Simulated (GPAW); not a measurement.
# Se K-edge XANES of YSe (Fm-3m), part 2 of 3

How does the Se K edge of YSe (Fm-3m) move when the bonds are compressed or stretched?

GPAW 26.7.0; X-ray absorption from dipole matrix elements to empty bands, plane-wave PAW LDA.

So far. Step 2 (Ground state of the crystal): The mesh shows no gap, so the system is treated as a metal and the core electron is put at the Fermi level (neutral cell).

### 4. Spectrum with XCH, Se atom 2

The holes are 5.7 Å apart. In GPAW the data set carries the hole's charge, so charge=0 means a charged cell and charge=-1 a neutral one. The excited electron is kept in the cell, where it fills the lowest empty states and screens the hole. After the field has converged, empty bands are computed with the density fixed and the dipole matrix elements are summed.

The absorber has 6 Y at 2.85 Å (octahedral, site symmetry m-3m).

The input, xas.py:

```python
import numpy as np
from ase import Atoms
from ase.parallel import parprint, paropen
from gpaw import GPAW, PW, FermiDirac, Mixer, MixerDif, setup_paths
from gpaw.test import gen
setup_paths.insert(0, '.')
gen('Se', name='fch1s', xcname='LDA', corehole=(1, 0, 1), write_xml=True)
from gpaw.mpi import world
world.barrier()

atoms = Atoms('Y4Se4',
    cell=[[0, -5.703, 0],
     [-5.703, 0, 0],
     [0, 0, -5.703]],
    scaled_positions=[[0.5, 0.5, 0.5],
     [0, 0.5, 0],
     [0.5, 0, 0],
     [0, 0, 0.5],
     [0, 0, 0],
     [0.5, 0, 0.5],
     [0, 0.5, 0.5],
     [0.5, 0.5, 0]],
    pbc=True)
atoms.calc = calc = GPAW(legacy_gpaw=True, mode=PW(430, force_complex_dtype=True), xc='LDA', setups={4: 'fch1s'},
    kpts={'size': (5, 5, 5), 'gamma': True}, occupations=FermiDirac(0.1),
    charge=-1, mixer=Mixer(0.1, 5, 50), maxiter=150,
    convergence={'density': 0.0001, 'eigenstates': 1e-6}, txt='scf.txt')
energy = atoms.get_potential_energy() + calc.get_reference_energy()
ef = calc.get_fermi_level()
out = dict(energy=energy, fermi=ef, forces=atoms.get_forces().tolist())
parprint(f'all-electron energy {energy:.4f} eV, Fermi level {ef:.4f} eV')
ev = np.array([[calc.get_eigenvalues(k, s) for k in range(len(calc.get_ibz_k_points()))] for s in range(calc.get_number_of_spins())])
out['homo'], out['lumo'], out['counts'] = ev[ev < ef].max(), ev[ev > ef].min(), sorted(set((ev < ef).sum((0, 2)).tolist()))
out['filled'] = (ev[:, 0] < ef).sum(1).tolist()

from ase.units import Ha
from gpaw.xas import dipole_matrix_elements
nb = int(calc.get_number_of_electrons() / 2) + 133
top, nb = nb, nb + 8 + nb // 12
nscf = calc.fixed_density(kpts={'size': (5, 5, 5), 'gamma': True}, nbands=nb,
    convergence={'bands': top, 'eigenstates': 5e-3}, maxiter=60, txt='nscf.txt')
cell = atoms.cell.array
ops = [cell.T @ U.T @ np.linalg.inv(cell.T) for U in nscf.wfs.kd.symmetry.op_scc]
E = np.arange(-6, 34, 0.1)
fwhm = np.interp(E, [4, 25], [2.33, 3.5])
Y, X, zero, highest = 0, 0, 1e9, 1e9
for spin in range(nscf.get_number_of_spins()):
    wfs = nscf.wfs
    mine = wfs.bd.get_slice()  # this rank's bands
    A = dipole_matrix_elements(wfs.setups[4])
    eps = np.zeros((wfs.kd.nibzkpts, nb))
    d = np.zeros((3, A.shape[1], wfs.kd.nibzkpts, nb), complex)
    for kpt in wfs.kpt_u:
        if kpt.s == spin and 4 in kpt.P_ani:
            eps[kpt.k, mine] = kpt.eps_n * Ha
            d[:, :, kpt.k, mine] = (kpt.weight * wfs.nspins / 2) ** 0.5 * np.inner(A, kpt.P_ani[4])
    world.sum(eps)
    world.sum(d)
    T = np.einsum('amkn,bmkn->abkn', d, d.conj()).real
    T = sum(np.einsum('ai,ijkn,bj->abkn', R, T, R) for R in ops) / len(ops)
    empty = eps > ef
    zero, highest = min(zero, eps[empty].min()), min(highest, eps[:, top - 1].min())
    lines = [(eps, T, empty)] if spin == 0 else lines + [(eps, T, empty)]
for eps, T, empty in lines:
    f = np.einsum('aakn->akn', T).reshape(3, -1)
    x = eps.ravel() - zero
    w = np.interp(x, E, fwhm) / 2.35482
    g = np.exp(-0.5 * ((E[:, None] - x) / w) ** 2) / (w * (2 * np.pi) ** 0.5)
    Y = Y + (f * empty.ravel()) @ g.T
    X = X + (f * ~empty.ravel()) @ g.T
out.update(E=E.round(2).tolist(), xas=Y.tolist(), xes=X.tolist(), zero=zero, valid=highest - zero, nk=len(eps), nb=nb)
for i in range(0, len(E), 10):
    parprint(f'{E[i]:7.2f}', *(f'{v:10.3e}' for v in Y[:, i]))
import json
with paropen('out.json', 'w') as f:
    json.dump(out, f)
```

Run with:

```
$ OMP_NUM_THREADS=1 mpirun -n 4 gpaw python xas.py
```

Numbers of over 12 decimals in the logs are rounded to 6 here.

Log:

```text
Input parameters:
  charge: -1
  convergence: {density: 0.0001,
                eigenstates: 1e-06}
  kpts: {gamma: True,
         size: (5, 5, 5)}
  maxiter: 150
  mixer: {backend: pulay,
          beta: 0.1,
          method: separate,
          nmaxold: 5,
          weight: 50}
  mode: {ecut: 430.0,
         force_complex_dtype: True,
         name: pw}
  occupations: {fixmagmom: False,
                name: fermi-dirac,
                width: 0.1}
  setups: {4: fch1s}

Initialize ...

[... PAW data sets ...]

Reference energy: -619339.057703  # eV

Spin-paired calculation

[... convergence settings ...]
Symmetries present (total): 48
  [... symmetry matrices ...]

125 k-points: 5 x 5 x 5 Monkhorst-Pack grid
10 k-points in the irreducible part of the Brillouin zone
       k-points in crystal coordinates                weights
   0:     0.00000000    0.00000000    0.00000000          1/125
   1:     0.20000000    0.00000000    0.00000000          6/125
   2:     0.20000000    0.20000000    0.00000000         12/125
   3:     0.20000000    0.20000000    0.20000000          8/125
   4:     0.40000000    0.00000000    0.00000000          6/125
   5:     0.40000000    0.20000000    0.00000000         24/125
   6:     0.40000000    0.20000000    0.20000000         24/125
   7:     0.40000000    0.40000000    0.00000000         12/125
   8:     0.40000000    0.40000000    0.20000000         24/125
   9:     0.40000000    0.40000000    0.40000000          8/125

Wave functions: Plane wave expansion
  Cutoff energy: 430.000 eV
  Number of coefficients (min, max): 3737, 3791
  Pulay-stress correction: 0.000000 eV/Ang^3 (de/decut=0.000000)
  Using FFTW library
  Wavefunction extrapolation:
    Improved wavefunction reuse through dual PAW basis

Occupation numbers: Fermi-Dirac:
  width: 0.1000  # eV

Eigensolver
   Davidson(niter=2)

Densities:
  Coarse grid: 28*28*28 grid
  Fine grid: 56*56*56 grid
  Total Charge: 0.000000

Density mixing:
  Method: separate
  Backend: pulay
  Linear mixing parameter: 0.1
  old densities: 5
  Width of damping distribution: 1.1
  Damping of long wavelength oscillations: 50

[... Hamiltonian set-up ...]
Number of atoms: 8
Number of atomic orbitals: 68
Number of bands in calculation: 46
Number of valence electrons: 69
Bands to converge: occupied

... initialized

Initializing position-dependent things.

Density initialized from atomic densities
Creating initial wave functions:
  46 bands from LCAO basis set

         Y      Se
       Se     Y

         Se     Y
       Y      Se

Atomic positions and initial magnetic moments

Positions:
   0 Y     -2.851500   -2.851500   -2.851500    ( 0.0000,  0.0000,  0.0000)
   1 Y     -2.851500    0.000000    0.000000    ( 0.0000,  0.0000,  0.0000)
   2 Y      0.000000   -2.851500    0.000000    ( 0.0000,  0.0000,  0.0000)
   3 Y      0.000000    0.000000   -2.851500    ( 0.0000,  0.0000,  0.0000)
   4 Se     0.000000    0.000000    0.000000    ( 0.0000,  0.0000,  0.0000)
   5 Se     0.000000   -2.851500   -2.851500    ( 0.0000,  0.0000,  0.0000)
   6 Se    -2.851500    0.000000   -2.851500    ( 0.0000,  0.0000,  0.0000)
   7 Se    -2.851500   -2.851500    0.000000    ( 0.0000,  0.0000,  0.0000)

Unit cell:
           periodic     x           y           z      points  spacing
  1. axis:    yes    0.000000   -5.703000    0.000000    28     0.2037
  2. axis:    yes   -5.703000    0.000000    0.000000    28     0.2037
  3. axis:    yes    0.000000    0.000000   -5.703000    28     0.2037

  Lengths:   5.703000   5.703000   5.703000
  Angles:   90.000000  90.000000  90.000000

Effective grid spacing dv^(1/3) = 0.2037

iter:   1   -63.361291
iter:   2   -62.522023   -1.19  -1.28
iter:   3   -61.684839   -0.89  -1.38
iter:   4   -61.641402   -2.02  -1.60
iter:   5   -61.682379   -1.45  -1.68
iter:   6   -61.618114   -2.47  -2.08
iter:   7   -61.628489   -1.70  -2.40
iter:   8   -61.593475   -3.13  -2.23
iter:   9   -61.592201   -3.46  -2.70
iter:  10   -61.592941c  -4.07  -2.93
iter:  11   -61.592076c  -4.75  -3.00
iter:  12   -61.591896c  -4.66  -3.44
iter:  13   -61.591909c  -5.93  -3.78
iter:  14   -61.591920c  -6.73c -3.90
iter:  15   -61.591877c  -5.74  -4.00
iter:  16   -61.591893c  -7.09c -4.11c

Converged after 16 iterations.

Dipole moment: (0.000000, 0.000000, 0.000000) |e|*Ang

Energy contributions relative to reference atoms: (reference = -619339.057703)

Kinetic:        +57.726891
Potential:      -53.101713
External:        +0.000000
XC:             -65.109219
Entropy (-ST):   -0.210635
Local:           -1.002535
SIC:             +0.000000
--------------------------
Free energy:    -61.697211
Extrapolated:   -61.591893

Showing only first 2 kpts
 Kpt  Band  Eigenvalues  Occupancy
  0    32      7.13388    2.00000
  0    33      7.13388    2.00000
  0    34      7.13388    2.00000
  0    35      9.11850    1.95638

  1    32      7.26594    2.00000
  1    33      7.84053    2.00000
  1    34      7.84053    2.00000
[...]
Fermi level: 9.49882

No gap
No difference between direct/indirect transitions

Forces in eV/Ang:
  0 Y     0.00000    0.00000    0.00000
  1 Y     0.00000    0.00000    0.00000
  2 Y     0.00000    0.00000    0.00000
  3 Y     0.00000    0.00000    0.00000
  4 Se    0.00000    0.00000    0.00000
  5 Se    0.00000    0.00000    0.00000
  6 Se    0.00000    0.00000    0.00000
  7 Se    0.00000    0.00000    0.00000
Scalar-relativistic atomic LDA calculation for Se (Selenium, Z=34)
Core hole in 1s state (1s occupation: 1.0)
600 radial gridpoints.
|------------------------------------------------|
|------------------------------------------------|
[... the atom generator's iteration count ...]

Energy contributions:
-------------------------
Kinetic:    +1992.176532
XC:           -74.936171
Potential:  -3877.301897
-------------------------
Total:      -1960.061536

state      eigenvalue         ekin         rmax
-----------------------------------------------
1s^1.0 :  -473.814066   594.491378        0.029
2s^2.0 :   -62.777713   119.273514        0.162
2p^6.0 :   -56.419235   117.661311        0.128
3s^2.0 :    -8.945456    28.579454        0.490
3p^6.0 :    -6.765340    26.386029        0.482
3d^10.0:    -2.900021    21.587394        0.429
4s^2.0 :    -1.105925     4.504829        1.414
4p^4.0 :    -0.649487     3.202895        1.619
-----------------------------------------------
(units: Bohr and Hartree)

Generating PAW setup
Kinetic energy of the core from tauc = 1992.701229521997
Cutoffs:
rc(s)=1.600
rc(p)=1.900
rc(d)=1.600
rc(vbar)=1.440
rc(comp)=1.600
rc(nct)=1.900

Kinetic energy of the core states: 1970.355293
Charge: 1.0
Core electrons: 27.0
Valence electrons: 6.0
Pseudo-core charge: 0.688517
Shape function alpha=3.906
Pseudo-electron charge 7.123653
state    eigenvalue         norm
--------------------------------
4s(2) :    -1.105925     1.147115
*s    :    -0.105925
4p(4) :    -0.649487     1.035227
*p    :     0.350513
*d    :     0.000000
--------------------------------

Diagonalizing with gridspacing h=0.050

state   all-electron     PAW
-------------------------------
4s:      -1.105925    -1.106630
4p:      -0.649487    -0.650084
*d:                   -0.134651
*f:                   -0.017877
-------------------------------
all-electron energy -619400.6496 eV, Fermi level 9.4988 eV
[...]
31.00  7.495e-08  7.495e-08  7.495e-08
  32.00  7.438e-08  7.438e-08  7.438e-08
  33.00  7.185e-08  7.185e-08  7.185e-08
```

It took 52 s on 4 MPI ranks of Arm Neoverse V1, shared host; peak memory 0.27 GiB; 3.4 min of CPU time.

The Se K spectrum, Se atom 2, excited-electron core hole (neutral cell) (energy from the lowest empty level; intensity scaled to a mean of 1 over the first 20 eV):

```csv
E (eV),intensity
-2.0,0.01
-1.0,0.09
0.0,0.35
1.0,0.87
2.0,1.28
3.0,1.34
4.0,1.43
5.0,1.45
6.0,1.55
7.0,1.60
8.0,1.29
9.0,0.80
10.0,0.55
11.0,0.59
12.0,0.67
13.0,0.70
14.0,0.72
15.0,0.81
16.0,0.94
17.0,0.94
18.0,0.88
19.0,0.86
20.0,0.89
21.0,0.94
22.0,1.03
23.0,1.12
24.0,1.21
25.0,1.24
26.0,1.16
27.0,1.06
28.0,0.99
29.0,0.92
30.0,0.84
31.0,0.81
32.0,0.80
```

Main maxima below 30 eV (height): 6.8 eV (1.61), 16.6 eV (0.96) and 24.8 eV (1.24). A K edge sees empty p states on the absorber.

The energy difference (zero at 12672 eV) isn't read as a photon energy: for so heavy an absorber the terms left out (the hole's spin, the functional's error) amount to tens of eV or more.

### 5. Reference energy of the supercell

The cell changes for the next run, so it gets a reference energy of its own.

The cell differs from the one that the last finished run ended in (a 5.703 → 5.587 Å, b 5.703 → 5.587 Å, c 5.703 → 5.587 Å).

The input, scf.py:

```python
import numpy as np
from ase import Atoms
from ase.parallel import parprint, paropen
from gpaw import GPAW, PW, FermiDirac, Mixer, MixerDif, setup_paths
from gpaw.test import gen
setup_paths.insert(0, '.')
gen('Se', name='nch1s', xcname='LDA', corehole=(1, 0, 0), write_xml=True)
from gpaw.mpi import world
world.barrier()

atoms = Atoms('Y4Se4',
    cell=[[0, -5.58657958, 0],
     [-5.58657958, 0, 0],
     [0, 0, -5.58657958]],
    scaled_positions=[[0.5, 0.5, 0.5],
     [0, 0.5, 0],
     [0.5, 0, 0],
     [0, 0, 0.5],
     [0, 0, 0],
     [0.5, 0, 0.5],
     [0, 0.5, 0.5],
     [0.5, 0.5, 0]],
    pbc=True)
atoms.calc = calc = GPAW(legacy_gpaw=True, mode=PW(430, force_complex_dtype=True), xc='LDA', setups={4: 'nch1s'},
    kpts={'size': (5, 5, 5), 'gamma': True}, occupations=FermiDirac(0.1),
    charge=0, mixer=Mixer(0.1, 5, 50), maxiter=150,
    convergence={'density': 0.0001, 'eigenstates': 1e-6}, txt='scf.txt')
energy = atoms.get_potential_energy() + calc.get_reference_energy()
ef = calc.get_fermi_level()
out = dict(energy=energy, fermi=ef, forces=atoms.get_forces().tolist())
parprint(f'all-electron energy {energy:.4f} eV, Fermi level {ef:.4f} eV')
ev = np.array([[calc.get_eigenvalues(k, s) for k in range(len(calc.get_ibz_k_points()))] for s in range(calc.get_number_of_spins())])
out['homo'], out['lumo'], out['counts'] = ev[ev < ef].max(), ev[ev > ef].min(), sorted(set((ev < ef).sum((0, 2)).tolist()))
out['filled'] = (ev[:, 0] < ef).sum(1).tolist()
import json
with paropen('out.json', 'w') as f:
    json.dump(out, f)
```

Run with:

```
$ OMP_NUM_THREADS=1 mpirun -n 4 gpaw python scf.py
```

Log:

```text
Input parameters:
  convergence: {density: 0.0001,
                eigenstates: 1e-06}
  kpts: {gamma: True,
         size: (5, 5, 5)}
  maxiter: 150
  mixer: {backend: pulay,
          beta: 0.1,
          method: separate,
          nmaxold: 5,
          weight: 50}
  mode: {ecut: 430.0,
         force_complex_dtype: True,
         name: pw}
  occupations: {fixmagmom: False,
                name: fermi-dirac,
[...]
4s(2) :    -0.642093     1.095786
*s    :     0.357907
4p(4) :    -0.244602     1.027373
*p    :     0.755398
*d    :     0.000000
--------------------------------

Diagonalizing with gridspacing h=0.050

state   all-electron     PAW
-------------------------------
4s:      -0.642093    -0.642657
4p:      -0.244602    -0.244988
*d:                    0.040490
*f:                    0.073581
-------------------------------
all-electron energy -632073.0515 eV, Fermi level 10.0560 eV
[key lines of the parts left out:]
Converged after 13 iterations.
Dipole moment: (-0.000000, -0.000000, -0.000000) |e|*Ang
Free energy:    -52.887311
Fermi level: 10.05596
```

It took 13 s on 4 MPI ranks; peak memory 0.2 GiB; 53 s of CPU time.

Reference energy: -632073.051 eV with the cores included.

### 6. Spectrum with XCH, Se atom 2

Shorter bonds are expected to push antibonding states and scattering resonances up, and longer ones down; the cell is scaled to test that.

Changed against the first core-hole run: volume scale from 1 to 0.94.

xas.py, as its differences from that of step 4:

```diff
@@ -11,5 +11,5 @@
 atoms = Atoms('Y4Se4',
-    cell=[[0, -5.703, 0],
-     [-5.703, 0, 0],
-     [0, 0, -5.703]],
+    cell=[[0, -5.58657958, 0],
+     [-5.58657958, 0, 0],
+     [0, 0, -5.58657958]],
     scaled_positions=[[0.5, 0.5, 0.5],
@@ -37,3 +37,3 @@
 from gpaw.xas import dipole_matrix_elements
-nb = int(calc.get_number_of_electrons() / 2) + 133
+nb = int(calc.get_number_of_electrons() / 2) + 127
 top, nb = nb, nb + 8 + nb // 12
```

Run with:

```
$ OMP_NUM_THREADS=1 mpirun -n 4 gpaw python xas.py
```

Log:

```text
Input parameters:
  charge: -1
  convergence: {density: 0.0001,
                eigenstates: 1e-06}
  kpts: {gamma: True,
         size: (5, 5, 5)}
  maxiter: 150
  mixer: {backend: pulay,
          beta: 0.1,
          method: separate,
          nmaxold: 5,
          weight: 50}
  mode: {ecut: 430.0,
         force_complex_dtype: True,
         name: pw}
  occupations: {fixmagmom: False,
[...]
*p    :     0.350513
*d    :     0.000000
--------------------------------

Diagonalizing with gridspacing h=0.050

state   all-electron     PAW
-------------------------------
4s:      -1.105925    -1.106630
4p:      -0.649487    -0.650084
*d:                   -0.134651
*f:                   -0.017877
-------------------------------
all-electron energy -619400.6598 eV, Fermi level 10.1800 eV
[...]
32.00  7.732e-08  7.732e-08  7.732e-08
  33.00  7.657e-08  7.657e-08  7.657e-08
[key lines of the parts left out:]
Converged after 15 iterations.
Dipole moment: (-0.000000, -0.000000, -0.000000) |e|*Ang
Free energy:    -61.701863
Fermi level: 10.17995
```

Elapsed: 48 s, on 4 MPI ranks; peak memory 0.26 GiB.

```csv
E (eV),first run,this run
-2.0,0.01,0.01
-1.0,0.09,0.09
0.0,0.35,0.30
1.0,0.87,0.76
2.0,1.28,1.21
3.0,1.34,1.26
4.0,1.43,1.32
5.0,1.45,1.42
6.0,1.55,1.48
7.0,1.60,1.60
8.0,1.29,1.49
9.0,0.80,1.07
10.0,0.55,0.68
11.0,0.59,0.59
12.0,0.67,0.65
13.0,0.70,0.69
14.0,0.72,0.71
15.0,0.81,0.75
16.0,0.94,0.86
17.0,0.94,0.96
18.0,0.88,0.93
19.0,0.86,0.86
20.0,0.89,0.86
21.0,0.94,0.88
22.0,1.03,0.92
23.0,1.12,1.01
24.0,1.21,1.11
25.0,1.24,1.21
26.0,1.16,1.27
27.0,1.06,1.21
28.0,0.99,1.08
29.0,0.92,1.01
30.0,0.84,0.97
31.0,0.81,0.89
32.0,0.80,0.84
```

Against the first run the r.m.s. difference is 9 %. The highest intensity below 24 eV goes from 6.8 eV (1.61) to 7.2 eV (1.60).

The photon energy of the zero moves by +0.01 eV.

### 7. Supercell without a hole, the energy reference

The cell changes for the next run, so it gets a reference energy of its own.

The cell differs from the one that the last finished run ended in (a 5.587 → 5.645 Å, b 5.587 → 5.645 Å, c 5.587 → 5.645 Å).

scf.py, as its differences from that of step 5:

```diff
@@ -11,5 +11,5 @@
 atoms = Atoms('Y4Se4',
-    cell=[[0, -5.58657958, 0],
-     [-5.58657958, 0, 0],
-     [0, 0, -5.58657958]],
+    cell=[[0, -5.64539, 0],
+     [-5.64539, 0, 0],
+     [0, 0, -5.64539]],
     scaled_positions=[[0.5, 0.5, 0.5],
```

Run with:

```
$ OMP_NUM_THREADS=1 mpirun -n 4 gpaw python scf.py
```

Log:

```text
Input parameters:
  convergence: {density: 0.0001,
                eigenstates: 1e-06}
  kpts: {gamma: True,
         size: (5, 5, 5)}
  maxiter: 150
  mixer: {backend: pulay,
          beta: 0.1,
          method: separate,
          nmaxold: 5,
          weight: 50}
  mode: {ecut: 430.0,
         force_complex_dtype: True,
         name: pw}
  occupations: {fixmagmom: False,
                name: fermi-dirac,
[...]
4s(2) :    -0.642093     1.095786
*s    :     0.357907
4p(4) :    -0.244602     1.027373
*p    :     0.755398
*d    :     0.000000
--------------------------------

Diagonalizing with gridspacing h=0.050

state   all-electron     PAW
-------------------------------
4s:      -0.642093    -0.642657
4p:      -0.244602    -0.244988
*d:                    0.040490
*f:                    0.073581
-------------------------------
all-electron energy -632073.0911 eV, Fermi level 9.7064 eV
[key lines of the parts left out:]
Converged after 13 iterations.
Dipole moment: (0.000000, 0.000000, 0.000000) |e|*Ang
Free energy:    -52.929150
Fermi level: 9.70638
```

Wall time 14 s (4 MPI ranks); peak memory 0.2 GiB.

Reference energy: -632073.091 eV with the cores included.

[end of part 2 of 3]

[Banner, clock and machine lines of the logs are left out without a mark of their own.]

[Logs are printed without paths, hosts, clocks, repeated set-up lines and the standing remarks that a program may print on its own settings, such as how far it seeks lower states.]

[Hosts, paths, dates, database ids (printed as entryN), source tags and the programs' standing remarks are cut or masked in the printed files.]

[Lists of maxima count a maximum above −3 eV only where it reaches 4 % of the highest in the window and stands out from its surroundings by 2 % of it (1.5 % where it reaches 55 %); shoulders and weaker maxima are passed over, and of the rest the first, up to two pre-edge ones and the few strongest are named.]
